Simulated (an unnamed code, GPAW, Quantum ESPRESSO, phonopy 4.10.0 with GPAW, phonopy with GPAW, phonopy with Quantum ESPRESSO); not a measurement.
# LiGeBr3 (Pm-3m): what a setting does to phonons from forces, part 3 of 3

Which setting is enough for the force constants of LiGeBr3 (Pm-3m)?

Quantum ESPRESSO 7.5; DFT PBE, plane waves, GBRV ultrasoft pseudopotentials (first level; the others are named where they enter).

So far, highest optical zone-centre mode (no LO-TO term) (cm⁻¹): step 5 (from forces to phonons, Quantum ESPRESSO PBE (own cell)) 53.6; step 10 (force constants by phonopy, shift 0.001 Å, PBE, phonopy 4.10.0 with GPAW) 54.5; step 13 (force constants by phonopy, shift 0.005 Å, PBE, phonopy 4.10.0 with GPAW) 54.5; step 16 (force constants by phonopy, shift 0.05 Å, PBE, phonopy 4.10.0 with GPAW) 55.8; step 19 (force constants by phonopy, shift 0.1 Å, PBE, phonopy 4.10.0 with GPAW) 58.9.

The structure was built from a prototype and need not be the compound's stable phase.

## (21) Forces on displaced atoms, shift 0.2 Å

Level of this step: DFT PBE, scalar-relativistic, plane waves, GPAW PAW setups (GPAW).

Contents of forces.py:

```python
import os
import numpy as np
from ase.io import read, write
from gpaw import GPAW, PW, FermiDirac
from glob import glob
from ase.parallel import parprint, world

def calculator(label):
    return GPAW(mode=PW(650), xc='PBE', kpts={'size': (4, 4, 4), 'gamma': True}, occupations=FermiDirac(0.01),
                convergence={'forces': 1e-4, 'density': 1e-7}, maxiter=200, txt=label + '.txt')

forces = []
for name in sorted(glob('POSCAR-*')):
    atoms = read(name, format='vasp')
    atoms.calc = calculator(name.replace('POSCAR', 'disp'))
    forces.append(atoms.get_forces())
    parprint(name, 'energy', round(atoms.get_potential_energy(), 6), 'eV  largest force', round(float(abs(forces[-1]).max()), 5), 'eV/A', flush=True)
if world.rank == 0:
    np.save('forces.npy', np.array(forces))
```

Contents of POSCAR:

```
Li Ge Br
 1.0000000000000000
     5.5065614000000025    0.0000000000000000    0.0000000000000000
     0.0000000000000000    5.5065614000000025    0.0000000000000000
     0.0000000000000000    0.0000000000000000    5.5065614000000025
 Li  Ge  Br 
   1   1   3
Direct
  0.0000000000000000  0.0000000000000000  0.0000000000000000
  0.5000000000000000  0.5000000000000000  0.5000000000000000
  0.5000000000000000  0.5000000000000000  0.0000000000000000
  0.5000000000000000  0.0000000000000000  0.5000000000000000
  0.0000000000000000  0.5000000000000000  0.5000000000000000
```

Contents of displace.py:

```python
import phonopy
from phonopy.interface.calculator import read_crystal_structure, write_supercells_with_displacements

cell, info = read_crystal_structure('POSCAR', interface_mode='vasp')
ph = phonopy.Phonopy(cell, supercell_matrix=[1, 1, 1], primitive_matrix='P')
ph.generate_displacements(distance=0.2)
write_supercells_with_displacements('vasp', ph.supercell, ph.supercells_with_displacements)
ph.save('phonopy_disp.yaml')
print(len(ph.supercells_with_displacements), 'displaced supercells of', len(ph.supercell), 'atoms')
```

The run is started by

```
$ python displace.py
$ mpirun -n 4 gpaw python forces.py
```

The program printed:

```text
POSCAR-001 energy -14.751931 eV  largest force 0.13607 eV/A
POSCAR-002 energy -14.745488 eV  largest force 0.06309 eV/A
POSCAR-003 energy -14.73825 eV  largest force 0.07071 eV/A
```

The largest force components lie between 0.063 and 0.14 eV/Å.

## (22) Force constants by phonopy, shift 0.2 Å

Contents of phonons.py:

```python
import numpy as np
import phonopy

ph = phonopy.load('phonopy_disp.yaml', produce_fc=False, is_nac=False)
f = np.load('forces.npy')
ph.forces = f - f.mean(axis=1, keepdims=True)
ph.produce_force_constants()
ph.symmetrize_force_constants()
ph.run_qpoints([[0, 0, 0]])
print('THz', np.round(ph.qpoints.frequencies[0], 3))
ph.set_irreps([0, 0, 0], degeneracy_tolerance=0.05)
ph.show_irreps()
```

The run is started by

```
$ python phonons.py
```

The program printed:

```text
THz [-5.018 -5.018 -5.018 -0.582 -0.582 -0.582 -0.     0.     0.     0.708
  0.708  0.708  1.966  1.966  1.966]

-------------------------------
  Irreducible representations
-------------------------------
q-point: [0. 0. 0.]
Point group: m-3m
Point group at q-point: m-3m

Original rotation matrices:

     1         2         3         4         5         6
 --------  --------  --------  --------  --------  --------
  1  0  0  -1  0  0   0 -1  0   0  1  0  -1  0  0   1  0  0
  0  1  0   0 -1  0   1  0  0  -1  0  0   0 -1  0   0  1  0
  0  0  1   0  0 -1   0  0  1   0  0 -1   0  0  1   0  0 -1

     7         8         9        10        11        12
 --------  --------  --------  --------  --------  --------
[...]
13        14        15        16        17        18
 --------  --------  --------  --------  --------  --------
[...]
37        38        39        40        41        42
[...]
43        44        45        46        47        48
[...]
Transformation matrix:

 1.000  0.000  0.000
 0.000  1.000  0.000
[...]
C2        sgd       C3        S6        C4        S4
[...]
C3        S6        C2        sgd       C3        S6
[...]
C4        S4        C3        S6        C4        S4
[...]
C3        S6        C2        sgd       C3        S6
 --------  --------  --------  --------  --------  --------
[...]
C2        sgd       C3        S6        C4        S4
 --------  --------  --------  --------  --------  --------
[...]
0  0 -1   0  0  1   0  0 -1   0  0  1   0  0 -1   0  0  1
  0 -1  0   0  1  0  -1  0  0   1  0  0   0  1  0   0 -1  0

Character table:

  1 (  -5.018): T1u
    ( 3,   0.0) ( 3, 180.0) ( 1,   0.0) ( 1, 180.0) ( 1, 180.0) ( 1,   0.0)
    ( 1,   0.0) ( 1, 180.0) ( 1, 180.0) ( 1,   0.0) ( 1, 180.0) ( 1,   0.0)
    ( 1, 180.0) ( 1,   0.0) ( 1, 180.0) ( 1,   0.0) ( 0,   0.0) ( 0,   0.0)
[...]
4 (  -0.582): T2u
[...]
7 (  -0.000): T1u
[...]
10 (   0.708): T1u
[...]
13 (   1.966): T1u
[...]
( 0,   0.0) ( 0,   0.0) ( 1, 180.0) ( 1,   0.0) ( 0,   0.0) ( 0,   0.0)
    ( 1, 180.0) ( 1,   0.0) ( 0,   0.0) ( 0,   0.0) ( 1,   0.0) ( 1, 180.0)
```

The highest optical mode goes from 54 cm⁻¹ in the first run to 66 cm⁻¹ in the same cell.

## (23) Side by side: Quantum ESPRESSO PBE GBRV ultrasoft 45 (own cell) and GPAW PBE 650, shift 0.2 A

Worked out from the results:

```yaml
root_mean_square_difference: 55.22 cm⁻¹
largest_difference: 109.3 cm⁻¹
```

Optical modes, paired by symmetry label. Frequencies side by side, by row:

| q (reciprocal lattice) | mode | Quantum ESPRESSO PBE GBRV ultrasoft 45 (own cell) (cm⁻¹) | GPAW PBE 650, shift 0.2 A (cm⁻¹) |
| --- | --- | --- | --- |
| 0 0 0 | 1 | -170.2 | -167.4 |
| 0 0 0 | 2 | -170.2 | -167.4 |
| 0 0 0 | 3 | -170.2 | -167.4 |
| 0 0 0 | 4 | -85.64 | 23.62 |
| 0 0 0 | 5 | -85.64 | 23.62 |
| 0 0 0 | 6 | -85.64 | 23.62 |
| 0 0 0 | 7 | -29.91 | -19.4 |
| 0 0 0 | 8 | -29.91 | -19.4 |
| 0 0 0 | 9 | -29.91 | -19.4 |
| 0 0 0 | 13 | 53.65 | 65.59 |
| 0 0 0 | 14 | 53.65 | 65.59 |
| 0 0 0 | 15 | 53.65 | 65.59 |

The largest difference on the solved modes is 109.3 cm⁻¹, 64 % of the first level's largest frequency in size, on a mode that goes from 86i to 24 cm⁻¹.

## (24) All levels side by side

Results are set side by side.

Optical modes at the zone centre, no LO-TO term. Levels:

| level | volume (Å³/atom) | highest (cm⁻¹) | median (cm⁻¹) | lowest optical (cm⁻¹) | imaginary modes |
| --- | --- | --- | --- | --- | --- |
| Quantum ESPRESSO PBE GBRV ultrasoft 45 (own cell) | 33.39 | 53.6 | -57.8 | -170.2 | 9 |
| GPAW PBE 650, shift 0.02 A | 33.39 | 54.7 | -57.3 | -169.2 | 9 |
| GPAW PBE 650, shift 0.001 A | 33.39 | 54.5 | -57.6 | -169.2 | 9 |
| GPAW PBE 650, shift 0.005 A | 33.39 | 54.5 | -57.6 | -169.2 | 9 |
| GPAW PBE 650, shift 0.05 A | 33.39 | 55.8 | -55.5 | -169.1 | 9 |
| GPAW PBE 650, shift 0.1 A | 33.39 | 58.9 | -49.1 | -168.7 | 9 |
| GPAW PBE 650, shift 0.2 A | 33.39 | 65.6 | 2.1 | -167.4 | 6 |

The highest mode spans 53.6 to 65.6 cm⁻¹ over the rows.

## (25) What came out

- space group after relaxation: Pm-3m
- highest and lowest optical mode, Quantum ESPRESSO PBE GBRV ultrasoft 45 (own cell): 54 and -170 cm⁻¹
- highest and lowest optical mode, GPAW PBE 650, shift 0.02 A: 55 and -169 cm⁻¹
- highest and lowest optical mode, GPAW PBE 650, shift 0.001 A: 54 and -169 cm⁻¹
- highest and lowest optical mode, GPAW PBE 650, shift 0.005 A: 54 and -169 cm⁻¹
- highest and lowest optical mode, GPAW PBE 650, shift 0.05 A: 56 and -169 cm⁻¹
- highest and lowest optical mode, GPAW PBE 650, shift 0.1 A: 59 and -169 cm⁻¹
- highest and lowest optical mode, GPAW PBE 650, shift 0.2 A: 66 and -167 cm⁻¹
- highest optical zone-centre mode (no LO-TO term) (first level): 53.6 cm⁻¹

In words: Beside shift 0.02 A, shift 0.001 A and shift 0.005 A hold all modes within the tolerance of 2 cm⁻¹, while shift 0.2 A moves one by 108.5 cm⁻¹. Against the plane-wave reference shift 0.02 A misses by 0.49 % of its largest frequency in size (root mean square), an offset that the series doesn't resolve (program, basis, potentials). With Quantum ESPRESSO PBE the optical modes of LiGeBr3 at the zone centre run from 170i to 54 cm⁻¹, so the structure is a saddle point at this level. Without the LO-TO term the highest polar mode is the transverse one. Every level has imaginary modes at the zone centre, so this structure is a saddle point. All members share one cell. Only the limit of small shifts gives harmonic frequencies; anharmonic terms grow as the square of the shift, soonest in soft modes. Linewidths and thermal expansion are left out. The structure is a hypothetical one, built on a prototype.

[Host names and launcher messages were left out of these logs when they were recorded.]

[Logs are printed without paths, hosts, clocks, repeated set-up lines and the standing remarks that a program may print on its own settings, such as how far it seeks lower states.]

[Hosts, paths, dates, database ids (printed as entryN), source tags and the programs' standing remarks are cut or masked in the printed files.]
